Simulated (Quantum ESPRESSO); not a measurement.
# Ca2Si (Fm-3m): zone-centre phonons, part 2 of 4

Which modes does Ca2Si (Fm-3m) have at the zone centre?

Quantum ESPRESSO 7.5; DFT LDA, scalar-relativistic, plane waves, PseudoDojo norm-conserving pseudopotentials.

So far. Step 2 (A first look): A gap of 0.50 eV opens on this mesh, so the crystal is taken as an insulator; the start stands at -2.7 GPa. Step 4 (Self-consistent run for the response): The cell stands at -0.001 GPa, close enough for phonons.

## (5) Zone-centre response

At q = 0 one unit cell holds all displacements; symmetry groups them into irreducible representations that are solved one by one. The response to a field gives ε∞ and the Born charges, which polar modes need.

Input file ph.in:

```
phonons
 &inputph
    prefix='x',
    outdir='./tmp',
    fildyn='g.dyn',
    tr2_ph=1.0d-18,
    epsil=.true.,
 /
0.000000000000 0.000000000000 0.000000000000
```

Started as:

```bash
OMP_NUM_THREADS=1 mpirun -n 4 ph.x -nk 4 -in ph.in > ph.out
```

Log:

```text
[banners, grids, parts of the stress and lines that vanish by symmetry left out]
[banner, memory and clock lines left out]
Program PHONON v.7.5

     ./tmp/x.save/

     IMPORTANT: XC functional enforced from input :
     Exchange-correlation= PW
                           (   1   4   0   0   0   0   0)
     Any further DFT definition will be discarded
     Please, verify this is what you really want

     G-vector sticks info

     Reading collected, re-writing distributed wavefunctions in ./tmp/

     Number and degeneracy of irreps per q-point
       N         xq(1)         xq(2)         xq(3)   N irreps
       1   0.000000000   0.000000000   0.000000000       3
        3   3   3

     Calculation of q =    0.0000000   0.0000000   0.0000000

     phonons

     bravais-lattice index     =            2
     lattice parameter (alat)  =      13.2262  a.u.
     unit-cell volume          =     578.4238 (a.u.)^3
     number of atoms/cell      =            3
     number of atomic types    =            2
     kinetic-energy cut-off    =      79.0000  Ry
     charge density cut-off    =     316.0000  Ry
     convergence threshold     =      1.0E-18
     beta                      =       0.7000
     number of iterations used =            4
     Exchange-correlation= PW
                           (   1   4   0   0   0   0   0)

     celldm(1)=   13.22621  celldm(2)=    0.00000  celldm(3)=    0.00000
     celldm(4)=    0.00000  celldm(5)=    0.00000  celldm(6)=    0.00000

     crystal axes: (cart. coord. in units of alat)
               a(1) = ( -0.5000  0.0000  0.5000 )
               a(2) = (  0.0000  0.5000  0.5000 )
               a(3) = ( -0.5000  0.5000  0.0000 )

     reciprocal axes: (cart. coord. in units 2 pi/alat)
               b(1) = ( -1.0000 -1.0000  1.0000 )
               b(2) = (  1.0000  1.0000  1.0000 )
               b(3) = ( -1.0000  1.0000 -1.0000 )

     Atoms inside the unit cell:

     Cartesian axes

     site n.  atom      mass           positions (alat units)
        1  Ca     40.0780   tau(    1) = (   -0.25000    0.25000    0.25000  )
        2  Ca     40.0780   tau(    2) = (   -0.75000    0.75000    0.75000  )
        3  Si     28.0850   tau(    3) = (    0.00000    0.00000    0.00000  )

     Computing dynamical matrix for
                    q = (   0.0000000   0.0000000   0.0000000 )

     49 Sym.Ops. (with q -> -q+G )

     G cutoff = 1400.2259  (  55009 G-vectors)     FFT grid: ( 54, 54, 54)
     number of k points=    29
                       cart. coord. in units 2pi/alat
        k(    1) = (   0.0000000   0.0000000   0.0000000), wk =   0.0039062
        k(    2) = (  -0.1250000   0.1250000  -0.1250000), wk =   0.0312500
        k(    3) = (  -0.2500000   0.2500000  -0.2500000), wk =   0.0312500
        [... further k-points left out ...]

     PseudoPot. # 1 for Ca read from file:
     ./pseudo/Ca.upf
     Pseudo is Norm-conserving + core correction, Zval = 10.0
     Using radial grid of 1724 points,  6 beta functions with:
                l(1) =   0
                l(2) =   0
                l(3) =   1
                l(4) =   1
                l(5) =   2
                l(6) =   2

     PseudoPot. # 2 for Si read from file:
     ./pseudo/Si.upf
     Pseudo is Norm-conserving + core correction, Zval =  4.0
     Using radial grid of 1510 points,  6 beta functions with:
                l(1) =   0
                l(2) =   0
                l(3) =   1
                l(4) =   1
                l(5) =   2
                l(6) =   2

     Mode symmetry, O_h (m-3m)  point group:

     Electric field:
     Dielectric constant
     Born effective charges as d Force / d E

     Atomic displacements:
     There are    3 irreducible representations

     Representation     1      3 modes -  To be done

     Representation     2      3 modes -  To be done

     Representation     3      3 modes -  To be done

     Alpha used in Ewald sum =   2.8000

     Electric Fields Calculation

      iter #   1   av.it.:   8.5
      thresh= 1.000E-02 alpha_mix =  0.700 |ddv_scf|^2 =  5.014E-07

      iter #   2   av.it.:  15.7
      thresh= 7.081E-05 alpha_mix =  0.700 |ddv_scf|^2 =  1.530E-07

      iter #   3   av.it.:  15.2
      thresh= 3.912E-05 alpha_mix =  0.700 |ddv_scf|^2 =  3.231E-10

      iter #   4   av.it.:  16.3
      thresh= 1.798E-06 alpha_mix =  0.700 |ddv_scf|^2 =  2.105E-11

      iter #   5   av.it.:  16.4
      thresh= 4.588E-07 alpha_mix =  0.700 |ddv_scf|^2 =  7.672E-13

      iter #   6   av.it.:  16.2
      thresh= 8.759E-08 alpha_mix =  0.700 |ddv_scf|^2 =  9.663E-15

      iter #   7   av.it.:  16.2
      thresh= 9.830E-09 alpha_mix =  0.700 |ddv_scf|^2 =  1.110E-16

      iter #   8   av.it.:  16.5
      thresh= 1.054E-09 alpha_mix =  0.700 |ddv_scf|^2 =  5.793E-19

     End of electric fields calculation

          Dielectric constant in cartesian axis

          (      15.280397779       0.000000000       0.000000000 )
          (       0.000000000      15.280397779       0.000000000 )
          (       0.000000000       0.000000000      15.280397779 )

          Effective charges (d Force / dE) in cartesian axis without acoustic sum rule applied (asr)

           atom    1  Ca    Mean Z*:        1.97221
      Ex  (        1.97221        0.00000        0.00000 )
      Ey  (        0.00000        1.97221       -0.00000 )
      Ez  (        0.00000       -0.00000        1.97221 )
           atom    2  Ca    Mean Z*:        1.97221
      Ex  (        1.97221        0.00000        0.00000 )
      Ey  (        0.00000        1.97221       -0.00000 )
      Ez  (        0.00000       -0.00000        1.97221 )
           atom    3  Si    Mean Z*:       -3.96568
      Ex  (       -3.96568       -0.00000        0.00000 )
      Ey  (       -0.00000       -3.96568        0.00000 )
      Ez  (        0.00000        0.00000       -3.96568 )

          Effective charges Sum: Mean:       -0.02126
             -0.02126       -0.00000        0.00000
              0.00000       -0.02126       -0.00000
              0.00000       -0.00000       -0.02126

          Effective charges (d Force / dE) in cartesian axis with asr applied:
           atom    1  Ca    Mean Z*:        1.97930
      E*x (        1.97930        0.00000        0.00000 )
      E*y (        0.00000        1.97930       -0.00000 )
      E*z (        0.00000       -0.00000        1.97930 )
           atom    2  Ca    Mean Z*:        1.97930
      E*x (        1.97930        0.00000       -0.00000 )
      E*y (        0.00000        1.97930       -0.00000 )
      E*z (        0.00000       -0.00000        1.97930 )
           atom    3  Si    Mean Z*:       -3.95859
      E*x (       -3.95859       -0.00000       -0.00000 )
      E*y (       -0.00000       -3.95859        0.00000 )
      E*z (       -0.00000        0.00000       -3.95859 )

     Representation #   1 modes #   1   2   3

     Self-consistent Calculation

      iter #   1   av.it.:   9.0
      thresh= 1.000E-02 alpha_mix =  0.700 |ddv_scf|^2 =  5.415E-07

      iter #   2   av.it.:  16.4
      thresh= 7.359E-05 alpha_mix =  0.700 |ddv_scf|^2 =  1.510E-07

      iter #   3   av.it.:  15.9
      thresh= 3.886E-05 alpha_mix =  0.700 |ddv_scf|^2 =  1.561E-10

      iter #   4   av.it.:  16.2
      thresh= 1.250E-06 alpha_mix =  0.700 |ddv_scf|^2 =  4.597E-12

      iter #   5   av.it.:  16.0
      thresh= 2.144E-07 alpha_mix =  0.700 |ddv_scf|^2 =  1.974E-14

      iter #   6   av.it.:  16.4
      thresh= 1.405E-08 alpha_mix =  0.700 |ddv_scf|^2 =  8.249E-17

[...]
End of self-consistent calculation

     Convergence has been achieved

     Representation #   2 modes #   4   5   6

     Self-consistent Calculation

[...]
End of self-consistent calculation

     Convergence has been achieved

     Representation #   3 modes #   7   8   9

     Self-consistent Calculation

[...]
iter #   2   av.it.:  16.7
      thresh= 5.279E-05 alpha_mix =  0.700 |ddv_scf|^2 =  6.029E-08

      iter #   3   av.it.:  16.6
      thresh= 2.455E-05 alpha_mix =  0.700 |ddv_scf|^2 =  7.831E-10

      iter #   4   av.it.:  16.0
      thresh= 2.798E-06 alpha_mix =  0.700 |ddv_scf|^2 =  3.158E-11

      iter #   5   av.it.:  16.7
      thresh= 5.619E-07 alpha_mix =  0.700 |ddv_scf|^2 =  4.202E-13

      iter #   6   av.it.:  16.4
      thresh= 6.482E-08 alpha_mix =  0.700 |ddv_scf|^2 =  2.860E-15

      iter #   7   av.it.:  16.6
      thresh= 5.348E-09 alpha_mix =  0.700 |ddv_scf|^2 =  2.099E-17

      iter #   8   av.it.:  16.6
      thresh= 4.582E-10 alpha_mix =  0.700 |ddv_scf|^2 =  5.787E-19

     End of self-consistent calculation

     Convergence has been achieved

     Number of q in the star =    1
     List of q in the star:
          1   0.000000000   0.000000000   0.000000000

          Dielectric constant in cartesian axis

          (      15.280397779       0.000000000       0.000000000 )
          (       0.000000000      15.280397779       0.000000000 )
          (       0.000000000       0.000000000      15.280397779 )

          Effective charges (d Force / dE) in cartesian axis without acoustic sum rule applied (asr)

           atom    1  Ca    Mean Z*:        1.97221
      Ex  (        1.97221        0.00000        0.00000 )
      Ey  (        0.00000        1.97221       -0.00000 )
      Ez  (        0.00000       -0.00000        1.97221 )
           atom    2  Ca    Mean Z*:        1.97221
      Ex  (        1.97221        0.00000        0.00000 )
      Ey  (        0.00000        1.97221       -0.00000 )
      Ez  (        0.00000       -0.00000        1.97221 )
           atom    3  Si    Mean Z*:       -3.96568
      Ex  (       -3.96568       -0.00000        0.00000 )
      Ey  (       -0.00000       -3.96568        0.00000 )
      Ez  (        0.00000        0.00000       -3.96568 )

          Effective charges Sum: Mean:       -0.02126
             -0.02126       -0.00000        0.00000
              0.00000       -0.02126       -0.00000
              0.00000       -0.00000       -0.02126

          Effective charges (d Force / dE) in cartesian axis with asr applied:
           atom    1  Ca    Mean Z*:        1.97930
      E*x (        1.97930        0.00000        0.00000 )
      E*y (        0.00000        1.97930       -0.00000 )
      E*z (        0.00000       -0.00000        1.97930 )
           atom    2  Ca    Mean Z*:        1.97930
      E*x (        1.97930        0.00000       -0.00000 )
      E*y (        0.00000        1.97930       -0.00000 )
      E*z (        0.00000       -0.00000        1.97930 )
           atom    3  Si    Mean Z*:       -3.95859
      E*x (       -3.95859       -0.00000       -0.00000 )
      E*y (       -0.00000       -3.95859        0.00000 )
      E*z (       -0.00000        0.00000       -3.95859 )

     Diagonalizing the dynamical matrix

     q = (    0.000000000   0.000000000   0.000000000 )

 **************************************************************************
     freq (    1) =      -0.057778 [THz] =      -1.927252 [cm-1]
     freq (    2) =      -0.057778 [THz] =      -1.927252 [cm-1]
     freq (    3) =      -0.057778 [THz] =      -1.927252 [cm-1]
     freq (    4) =       5.858292 [THz] =     195.411571 [cm-1]
     freq (    5) =       5.858292 [THz] =     195.411571 [cm-1]
     freq (    6) =       5.858292 [THz] =     195.411571 [cm-1]
     freq (    7) =       6.847292 [THz] =     228.401084 [cm-1]
     freq (    8) =       6.847292 [THz] =     228.401084 [cm-1]
     freq (    9) =       6.847292 [THz] =     228.401084 [cm-1]
 **************************************************************************

     Mode symmetry, O_h (m-3m)  point group:

     freq (   1-   3) =         -1.9  [cm-1]   --> T_1u G_15  G_4- I
     freq (   4-   6) =        195.4  [cm-1]   --> T_2g G_25' G_5+ R
     freq (   7-   9) =        228.4  [cm-1]   --> T_1u G_15  G_4- I
```

Run time: 9.4 min. Hardware: 4 MPI ranks of Arm Neoverse V2, shared host.

This step gave:

- miss of the charge sum rule: 0.02126 e
- largest acoustic frequency at the zone centre before the sum rule: -1.93 cm⁻¹
- highest optical zone-centre mode (no LO-TO term): 228.4 cm⁻¹
- lowest optical zone-centre mode: 195.4 cm⁻¹
- mean high-frequency dielectric constant: 15.28
- largest Born charge in size (third of the trace): 3.966 e

Born charge (rows field, columns displacement), before the sum rule (e), principal values of the symmetric part by kind of site:

```
atom  atoms with these values    low  middle   high   mean
 Ca1                        2   1.97    1.97   1.97   1.97
 Si3                        1  -3.97   -3.97  -3.97  -3.97
```

In full for Si3:

```
-3.97  0.00  0.00
 0.00 -3.97  0.00
 0.00  0.00 -3.97
```

High-frequency dielectric tensor:

```
15.28  0.00  0.00
 0.00 15.28  0.00
 0.00  0.00 15.28
```

The acoustic modes at Γ come out as far as 1.9 cm⁻¹ from zero, where they should vanish, a small numerical error; the Born charges miss their sum rule by 0.021 e, which is fair.

## (6) Zone-centre analysis

A rigid shift of the crystal must cost nothing, but grids and finite bases break this; the acoustic sum rule is imposed before the matrix is diagonalised again. With Born charges the intensities follow, and the static dielectric tensor.

Input file dynmat.in:

```
 &input
    fildyn='g.dyn',
    asr='simple',
    fileig='dynmat.eig',
    lperm=.true.,
 /
```

Started as:

```bash
dynmat.x -in dynmat.in > dynmat.out
```

Log:

```text
[banner, memory and clock lines left out]
Program DYNMAT v.7.5

     Reading Dynamical Matrix from file g.dyn
     ...Force constants read
     ...epsilon and Z* read
     A direction for q was not specified:TO-LO splitting will be absent

     Polarizability (A^3 units)
     multiply by 0.173607 for Clausius-Mossotti correction
        97.404713    0.000000    0.000000
         0.000000   97.404713    0.000000
         0.000000    0.000000   97.404713

     IR activities are in (D/A)^2/amu units

# mode   [cm-1]    [THz]      IR
    1     -0.00   -0.0000    0.0000
    2     -0.00   -0.0000    0.0000
    3      0.00    0.0000    0.0000
    4    195.43    5.8588    0.0000
    5    195.43    5.8588    0.0000
    6    195.43    5.8588    0.0000
    7    228.40    6.8471   17.3833
    8    228.40    6.8471   17.3833
    9    228.40    6.8471   17.3833

Electronic dielectric permittivity tensor (relative, adimensional)
        15.280398    0.000000    0.000000
         0.000000   15.280398    0.000000
         0.000000    0.000000   15.280398

 ... with zone-center polar mode contributions
        23.572442   -0.000000    0.000000
        -0.000000   23.572442    0.000000
         0.000000    0.000000   23.572442

[end of the log left out, with the tail of the file of modes that dynmat.x writes under the same name]
```

It took 0.47 s on 1 thread.

Read from the output:

```yaml
mean_static_dielectric_constant: 23.57
```

Unit eigenvectors of the mass-weighted matrix after the sum rule; no LO-TO term. The modes at Γ (shares of kinetic energy by element, %):

```
mode  frequency (cm⁻¹)  symmetry  Ca %  Si %
   1               0.0  acoustic    74    26
   2               0.0  acoustic    74    26
   3               0.0  acoustic    74    26
   4             195.4       T2g   100     0
   5             195.4       T2g   100     0
   6             195.4       T2g   100     0
   7             228.4       T1u    26    74
   8             228.4       T1u    26    74
   9             228.4       T1u    26    74
```

Displacements in mode 5 (195.4 cm⁻¹), the largest set to 1:
```
Ca1  1.00 -0.19 -0.07
Ca2 -1.00  0.19  0.07
Si3  0.00  0.00  0.00
```

Displacements in mode 8 (228.4 cm⁻¹), the largest set to 1:
```
Ca1  0.00  0.00 -0.35
Ca2  0.00  0.00 -0.35
Si3  0.00  0.00  1.00
```

Degenerate modes summed, no LO-TO term. Lines of the infrared spectrum (strongest = 100):

```
position (cm⁻¹)  lines merged  label  IR intensity, relative
            195             3    T2g                     0.0
            228             3    T1u                     100
```

Static dielectric tensor (ions relaxed, fixed cell):

```
23.57  0.00  0.00
 0.00 23.57  0.00
 0.00  0.00 23.57
```

The rule moves no optical mode by more than 0.1 cm⁻¹.

## (7) The LO-TO splitting (1 0 0)

A longitudinal polar mode sets up a macroscopic field that stiffens it; the term hangs on the direction from which q goes to zero.

Input file dynmat.in:

```
 &input
    fildyn='g.dyn',
    asr='simple',
    fileig='dynmat.eig',
    q(1)=1.0,
    q(2)=0.0,
    q(3)=0.0,
 /
```

Started as:

```bash
dynmat.x -in dynmat.in > dynmat.out
```

Log:

```text
[banner, memory and clock lines left out]
Program DYNMAT v.7.5

     Reading Dynamical Matrix from file g.dyn
     ...Force constants read
     ...epsilon and Z* read

     Polarizability (A^3 units)
     multiply by 0.173607 for Clausius-Mossotti correction
        97.404713    0.000000    0.000000
         0.000000   97.404713    0.000000
         0.000000    0.000000   97.404713

     IR activities are in (D/A)^2/amu units

# mode   [cm-1]    [THz]      IR
    1     -0.00   -0.0000    0.0000
    2      0.00    0.0000    0.0000
    3      0.00    0.0000    0.0000
    4    195.43    5.8588    0.0000
    5    195.43    5.8588    0.0000
    6    195.43    5.8588    0.0000
    7    228.40    6.8471   17.3833
    8    228.40    6.8471   17.3833
    9    283.68    8.5044   17.3833

[end of the log left out, with the tail of the file of modes that dynmat.x writes under the same name]
```

The job ended after 0.47 s (1 thread).

Numbers from this step:

- highest mode moved by the LO-TO term: 283.7 cm⁻¹

Zone-centre frequencies as printed; negative means imaginary. Modes:

```
mode  frequency (cm⁻¹)
   1                 0
   2                 0
   3                 0
   4             195.4
   5             195.4
   6             195.4
   7             228.4
   8             228.4
   9             283.7
```

The field moves one mode, from 228 to 284 cm⁻¹; the others stay.

## (8) Ground state, volume × 0.94

Bonds stiffen under compression, so frequencies follow the volume; the atoms are not relaxed anew.

Input file scf.in:

```
 &control
    calculation='scf',
    prefix='x',
    outdir='./tmp',
    pseudo_dir='./pseudo',
    tprnfor=.true.,
    tstress=.true.,
 /
 &system
    ibrav=2,
    celldm(1)=12.95621046,
    nat=3,
    ntyp=2,
    ecutwfc=79.0,
    occupations='fixed',
    nbnd=14,
 /
 &electrons
    conv_thr=1.0d-12,
    mixing_beta=0.7,
    electron_maxstep=100,
 /
ATOMIC_SPECIES
 Ca     40.0780  Ca.upf
 Si     28.0850  Si.upf
ATOMIC_POSITIONS crystal
 Ca     0.250000000   0.250000000   0.250000000
 Ca     0.750000000   0.750000000   0.750000000
 Si     0.000000000   0.000000000   0.000000000
K_POINTS automatic
 8 8 8 0 0 0
```

Started as:

```bash
OMP_NUM_THREADS=1 mpirun -n 4 pw.x -nk 4 -in scf.in > scf.out
```

Log:

```text
[banners, grids, parts of the stress and lines that vanish by symmetry left out]
[banner, memory and clock lines left out]
Program PWSCF v.7.5

[...]
kinetic-energy cutoff     =      79.0000  Ry
     charge density cutoff     =     316.0000  Ry
     scf convergence threshold =      1.0E-12
[...]
Exchange-correlation= SLA  PW   NOGX NOGC
                           (   1   4   0   0   0   0   0)
[...]
48 Sym. Ops., with inversion, found
[...]
number of k points=    29
[...]
c_bands:  1 eigenvalues not converged
[...]
End of self-consistent calculation
[...]
highest occupied, lowest unoccupied level (ev):     6.1161    6.4091
!    total energy              =    -163.32575537 Ry
[...]
convergence has been achieved in  17 iterations
[...]
atom    1 type  1   force =     0.00000000    0.00000000   -0.00000000
     atom    2 type  1   force =     0.00000000    0.00000000    0.00000000
     atom    3 type  2   force =     0.00000000    0.00000000    0.00000000
     Total force =     0.000000     Total SCF correction =     0.000000
[...]
total   stress  (Ry/bohr**3)                   (kbar)     P=       29.15
[...]
XML data file, charge density, pseudopotentials, collected wavefunctions
```

Wall time 25 s (4 MPI ranks).

Numbers from this step:

```
volume per atom   : 26.86 Å³
pressure          : 2.915 GPa
gap on the k-mesh : 0.2930 eV
```

(Part 2 of 4 ends here.)

[Host names and launcher messages were left out of these logs when they were recorded.]

[Logs are printed without paths, hosts, clocks, repeated set-up lines and the standing remarks that a program may print on its own settings, such as how far it seeks lower states.]

[Hosts, paths, dates, database ids (printed as entryN), source tags and the programs' standing remarks are cut or masked in the printed files.]
